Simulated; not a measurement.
# K (Im-3m): electron–phonon coupling and resistivity, part 3 of 4

Wanted: the electron–phonon coupling λ, α²F(ω) and the phonon-limited resistivity of K (Im-3m), on meshes from cheap to dear.

DFT PBE, scalar-relativistic, plane waves, PAW; PAW set soft_1.

So far, coupling constant λ: step 3 (coupling and resistivity: q 2×2×2, k 6×6×6, scattering 8×8×8) 0.147; step 4 (k-mesh 9×9×9, scattering mesh 12×12×12, q mesh 3×3×3) 0.146; step 5 (k-mesh 12×12×12, scattering mesh 16×16×16, q mesh 4×4×4) 0.138. Also resistivity at 300 K (μΩ cm): step 3 6.89; step 4 7.21; step 5 6.99. The relaxed cell has a = 5.286 Å (conventional setting).

**6. Resistivity: q 4×4×4, k 16×16×16, scattering 20×20×20**

The next rung changes the k mesh of the density and its response; the scattering mesh, which samples the Fermi surface.

Contents of input.yaml:

```yaml
crystal:
  lattice:
    - [-2.6429320685, 2.6429320685, 2.6429320685]
    - [2.6429320685, -2.6429320685, 2.6429320685]
    - [2.6429320685, 2.6429320685, -2.6429320685]
  atoms:
    - { symbol: K, position: [0.0, 0.0, 0.0] }
kpoints:
  mp_grid: { grid: [16, 16, 16] }
hamiltonian:
  xc: pbe
  pseudopotentials: { kind: paw, paw: { folder: soft_1 } }
scf:
  occupations: { method: methfessel_paxton, width: 0.2 }
output:
  eigenvalues: true
phonons:
  method: dfpt
  qmesh: [4, 4, 4]
  temperatures: { t_max: 1000, t_step: 50 }
  qpath:
    path:
      - [[0.0, 0.0, 0.0], [0.5, -0.5, 0.5], [0.0, 0.0, 0.5], [0.0, 0.0, 0.0], [0.25, 0.25, 0.25], [0.5, -0.5, 0.5]]
      - [[0.25, 0.25, 0.25], [0.0, 0.0, 0.5]]
    npoints: 6
  electrical_resistivity:
    mesh: [20, 20, 20]
    temperatures: [20.0, 50.0, 80.0, 100.0, 150.0, 200.0, 273.0, 300.0, 400.0, 500.0, 600.0, 800.0]
  superconductivity: { mesh: [20, 20, 20] }
```

Command:

```sh
$ dft run input.yaml --threads 16 --pin off --max-ram 92160MiB --backend cuda --events-out ev --progress --plain --runs-dir out --max-vram 78GiB
```

Numbers of over 12 decimals in the logs are rounded to 6 here.

The program printed:

```text
[...]
Crystal: 1 atoms, lattice volume = 73.844 Å³
Basis set: ecut = 420 eV, 1481 PW (Γ), exchange–correlation on 64×64×64 points (8 copies of the dense FFT grid, shifted against one another)
Bands: 9, of which v1, the nominal top of the filled ones, is band 5 counted from 1 (4 counted from 0)
Symmetry: 48 space group operations
k-points: 145 of 4096
[...]
0.13      0.000         0.000    none_found    none_found    none_found    none_found     none_found
      0.14          -             -    none_found    none_found    none_found    none_found     none_found
      0.16          -             -    none_found    none_found    none_found    none_found     none_found
      0.20          -             -    none_found    none_found    none_found    none_found     none_found
  none_found: no transition down to 0.1 K
[...]
vibrations of 64 cells: unjudged by the run; compare a larger repeat
[...]
[key lines of the parts left out:]
SCF converged after 8 iterations
```

It took 27 s on 1 × NVIDIA GB200 with 16 threads of Arm Neoverse V2, shared host; peak memory 5.5 GiB.

Numbers from this step:

* zero point energy: 0.009304 eV/cell
* highest frequency, solved or plainly interpolated: 76.5 cm⁻¹
* resistivity at 300 K: 6.995 μΩ cm
* coupling constant λ: 0.142
* density of states at the Fermi level: 0.3896 states/eV a spin and cell
* log mean phonon energy ħω_log: 5.962 meV
* transport coupling constant λ_tr: 0.1022, 0.1022, 0.1022 (xx, yy, zz)
* Drude plasma energy: 4.154, 4.154, 4.154 eV (xx, yy, zz)
* resistivity times mean free path: 22.44, 22.44, 22.44 × 10⁻¹⁶ Ω m² (xx, yy, zz)
* second-moment phonon energy ħω₂: 6.954 meV
* coupling λ by branch: 0.0365, 0.0182, 0.0873 (branches by rank of frequency)

Some points of the scattering mesh along the symmetry lines, up to three branches each (those of largest λ), at most 39 rows; the frequencies are those of the scattering step, which can differ from the solved and plainly interpolated ones; single rows converge slowly. Mode couplings:

```
  q1     q2    q3  branch  ħω (meV)      λ_q  half width (meV)
0.05  -0.05  0.05       1      1.37  0.00272           6.29e-6
0.05  -0.05  0.05       2      1.37  0.00272           6.29e-6
0.05  -0.05  0.05       3      1.64    0.681           0.00223
0.15  -0.15  0.15       1      3.98   0.0131           2.54e-4
0.15  -0.15  0.15       2      3.98   0.0131           2.54e-4
0.15  -0.15  0.15       3      4.57    0.236           0.00603
 0.3   -0.3   0.3       1       7.2     0.01           6.38e-4
 0.3   -0.3   0.3       2       7.2     0.01           6.38e-4
 0.3   -0.3   0.3       3      7.45   0.0945           0.00642
 0.4   -0.4   0.4       1      8.54   0.0128           0.00114
 0.4   -0.4   0.4       2      8.54   0.0128           0.00114
 0.4   -0.4   0.4       3      8.56   0.0361           0.00323
 0.5   -0.5   0.5       1         9   0.0152           0.00151
 0.5   -0.5   0.5       2         9   0.0152           0.00151
 0.5   -0.5   0.5       3         9   0.0152           0.00151
0.35  -0.35   0.5       1      7.91   0.0219           0.00168
0.35  -0.35   0.5       2       8.5   0.0121           0.00107
0.35  -0.35   0.5       3      9.08   0.0303           0.00305
0.25  -0.25   0.5       1      6.22   0.0293           0.00138
0.25  -0.25   0.5       2      7.71  0.00983           7.16e-4
0.25  -0.25   0.5       3      9.21   0.0534           0.00554
0.15  -0.15   0.5       1      4.13   0.0377           7.89e-4
0.15  -0.15   0.5       2      6.83  0.00731           4.18e-4
0.15  -0.15   0.5       3      9.36   0.0755            0.0081
   0      0   0.5       1      1.99   0.0675           3.28e-4
   0      0   0.5       2      6.15  0.00564           2.61e-4
   0      0   0.5       3      9.49   0.0912            0.0101
   0      0   0.4       1       1.9   0.0597           2.64e-4
   0      0   0.4       2      5.84  0.00546           2.28e-4
   0      0   0.4       3      9.05   0.0924           0.00926
   0      0   0.3       1      1.64   0.0336           1.11e-4
   0      0   0.3       2      4.97  0.00394           1.19e-4
   0      0   0.3       3      7.72    0.117           0.00851
   0      0   0.2       1      1.22   0.0091           1.67e-5
   0      0   0.2       2      3.62  0.00144           2.31e-5
   0      0   0.2       3       5.6    0.159            0.0061
   0      0  0.05       1      0.33   0.0329           4.52e-6
   0      0  0.05       2      0.97  0.00565           6.51e-6
   0      0  0.05       3      1.48    0.549           0.00147
```

By its own test the run is not converged in the mesh. λ = 0.142 and 7.00 μΩ cm at 300 K, against 0.138 and 6.99 in the run with q 4×4×4, k 12×12×12, scattering 16×16×16 (+2.7 % and +0.1 %).

**7. Electron–phonon run: q 4×4×4, k 16×16×16, scattering 28×28×28**

The next rung changes the scattering mesh, which samples the Fermi surface.

Changes to input.yaml since step 6:

```diff
@@ -26,4 +26,4 @@
   electrical_resistivity:
-    mesh: [20, 20, 20]
+    mesh: [28, 28, 28]
     temperatures: [20.0, 50.0, 80.0, 100.0, 150.0, 200.0, 273.0, 300.0, 400.0, 500.0, 600.0, 800.0]
-  superconductivity: { mesh: [20, 20, 20] }
+  superconductivity: { mesh: [28, 28, 28] }
```

The program printed:

```text
[...]
Crystal: 1 atoms, lattice volume = 73.844 Å³
Basis set: ecut = 420 eV, 1481 PW (Γ), exchange–correlation on 64×64×64 points (8 copies of the dense FFT grid, shifted against one another)
Bands: 9, of which v1, the nominal top of the filled ones, is band 5 counted from 1 (4 counted from 0)
Symmetry: 48 space group operations
k-points: 145 of 4096
[...]
0.13      0.000         0.000    none_found    none_found    none_found    none_found     none_found
      0.14          -             -    none_found    none_found    none_found    none_found     none_found
      0.16          -             -    none_found    none_found    none_found    none_found     none_found
      0.20          -             -    none_found    none_found    none_found    none_found     none_found
  none_found: no transition down to 0.1 K
[...]
vibrations of 64 cells: unjudged by the run; compare a larger repeat
[...]
[key lines of the parts left out:]
SCF converged after 8 iterations
```

The job ended after 50 s (1 × NVIDIA GB200 with 16 threads; peak memory 5.6 GiB).

Numbers from this step:

| Quantity | Value |
| --- | --- |
| coupling constant λ | 0.1424 |
| density of states at the Fermi level | 0.39 states/eV a spin and cell |
| log mean phonon energy ħω_log | 5.931 meV |
| Drude plasma energy | 4.161, 4.161, 4.161 eV (xx, yy, zz) |
| resistivity times mean free path | 22.39, 22.39, 22.39 × 10⁻¹⁶ Ω m² (xx, yy, zz) |
| second-moment phonon energy ħω₂ | 6.942 meV |
| coupling λ by branch | 0.0368, 0.0181, 0.0874 (branches by rank of frequency) |

Solved on the 4×4×4 mesh alone; all other wavevectors are interpolated. Phonon branches along the path, in cm⁻¹:

```
    point  branch 1  branch 2  branch 3
        Γ         0         0         0
  halfway        50        50        54
        H        72        72        72
  halfway        50        62        74
        N        16        50        76
  halfway        12        35        54
        Γ         0         0         0
  halfway        31        31        62
        P        58        58        58
  halfway        39        69        69
        H        72        72        72
jump to P        58        58        58
  halfway        35        54        72
        N        16        50        76
```

The phonon branches as a text plot (rows in cm⁻¹):

```
     75 |                *******                              ***
     72 |           *****                              ****  *
     69 |         **  ***                   ****   **** **  *
     65 |                       *
     62 |       **     ***                **     **        *
     59 |                                       *
     56 |                 *      **                    *   **
     53 |     **           **                                **
     49 |     **         *   ***              **           *   **
     46 |                                *
     43 |                       *                **         *
     40 |   **                     *        **       **
     37 |   **            *
     33 |                        **                **        *
     30 |                                 **
     27 |                                                     *
     24 |                  **      *   **
     21 | **                        *    *                     *
     18 | **                 *                                  *
     14 |                     ***
     11 |                        ** *  **
      8 |                          *
      5 |                           *
      2 |*                           **
         Γ           H       N        Γ         P        H|P    N
```

By its own test the run is not converged in the mesh. λ = 0.142 and 7.00 μΩ cm at 300 K, against 0.142 and 7.00 in the run with q 4×4×4, k 16×16×16, scattering 20×20×20 (+0.3 % and +0.0 %).

**8. All levels side by side**

Times are for 1 × NVIDIA GB200 with 16 threads of Arm Neoverse V2, shared host. The runs compared:

```
no.                                       run  resistivity at 300 K (μΩ cm)  coupling constant λ  log mean phonon energy ħω_log (meV)   time  memory (GiB)
  1        q 2×2×2, k 6×6×6, scattering 8×8×8                         6.891               0.1468                                5.878  5.7 s           1.5
  2     q 3×3×3, k 9×9×9, scattering 12×12×12                         7.206               0.1465                                6.054   12 s           3.2
  3  q 4×4×4, k 12×12×12, scattering 16×16×16                         6.986               0.1382                                6.037   22 s           5.4
  4  q 4×4×4, k 16×16×16, scattering 20×20×20                         6.995                0.142                                5.962   27 s           5.5
  5  q 4×4×4, k 16×16×16, scattering 28×28×28                         6.995               0.1424                                5.931   50 s           5.6
```

(Part 3 of 4 ends here.)

[Logs are printed without paths, hosts, clocks, repeated set-up lines and the standing remarks that a program may print on its own settings, such as how far it seeks lower states.]

[Hosts, paths, dates, database ids (printed as entryN), source tags and the programs' standing remarks are cut or masked in the printed files.]
